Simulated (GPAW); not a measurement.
HfS2 (1T monolayer), treated twice.

The cell holds 3 atoms: 1 Hf and 2 S. Cell: a = 3.565 Å, b = 3.565 Å, c = 14.300 Å, α = 90.0°, β = 90.0°, γ = 120.0°. Vacuum lies along c.

```
Hf S
1.0
     3.56491    0.00000    0.00000
    -1.78246    3.08731    0.00000
     0.00000    0.00000   14.30000
Hf S
1 2
Direct
  0.00000 0.00000 0.50000
  0.33333 0.66667 0.60063
  0.66667 0.33333 0.39937
```

The structure was relaxed with LDA. The runs that relaxed it are not among those shown. Spin-orbit coupling is left out unless a run names it.

The first (GPAW, one-shot HSE06 on LDA, PAW, 12×12×1 mesh, static) moved the gap on the mesh from 1.00 eV to 2.13 eV.

Question: What gap does the second give (GPAW, G0W0 on LDA, PAW, 12×12×1 mesh, 166 bands, screening to 60 eV, full frequency, Hilbert transform)?

2.41 eV, that is +0.28 eV from the first. The hybrid holds a fixed share of exchange, while G0W0 computes the screening of this system.

These stock PAW sets were not made for GW; the filled d or f shell of Hf lies in the frozen core, which bears on start and correction.

In the G0W0 run levels were corrected at 2 k points alone, so a gap called «on the mesh» is the least over those, and an edge elsewhere would be missed.

Wall times in the study that this comes from, which may hold more runs than are used here (GPAW, HfS2, 3 atoms, k-mesh 12×12×1, cutoff 450 eV), all on 16 MPI ranks of Arm Neoverse V2, shared host:

| run | level | bands | screening cutoff | frequencies | wall time |
| --- | --- | --- | --- | --- | --- |
| SCF | LDA | – | – | – | 5.3 s |
| states at fixed density | LDA | 367 | – | – | 89 s |
| G0W0 | LDA | 166 | 60 eV | full frequency | 2.8 min |
| hybrid levels | HSE06 on LDA | – | – | – | 3.1 s |

Each time is that of one step. Some steps read the files of earlier runs, which need not all be listed here.

[Paths, hosts, dates, memory and timing lines, banners, echoed tables and standing remarks are left out of the program output.]

[Logs are printed without paths, hosts, clocks, repeated set-up lines and the standing remarks that a program may print on its own settings, such as how far it seeks lower states.]

[Runs of the session that timed out or met a known fault of the program may be left out.]

[Hosts, paths, dates, database ids (printed as entryN), source tags and the programs' standing remarks are cut or masked in the printed files.]
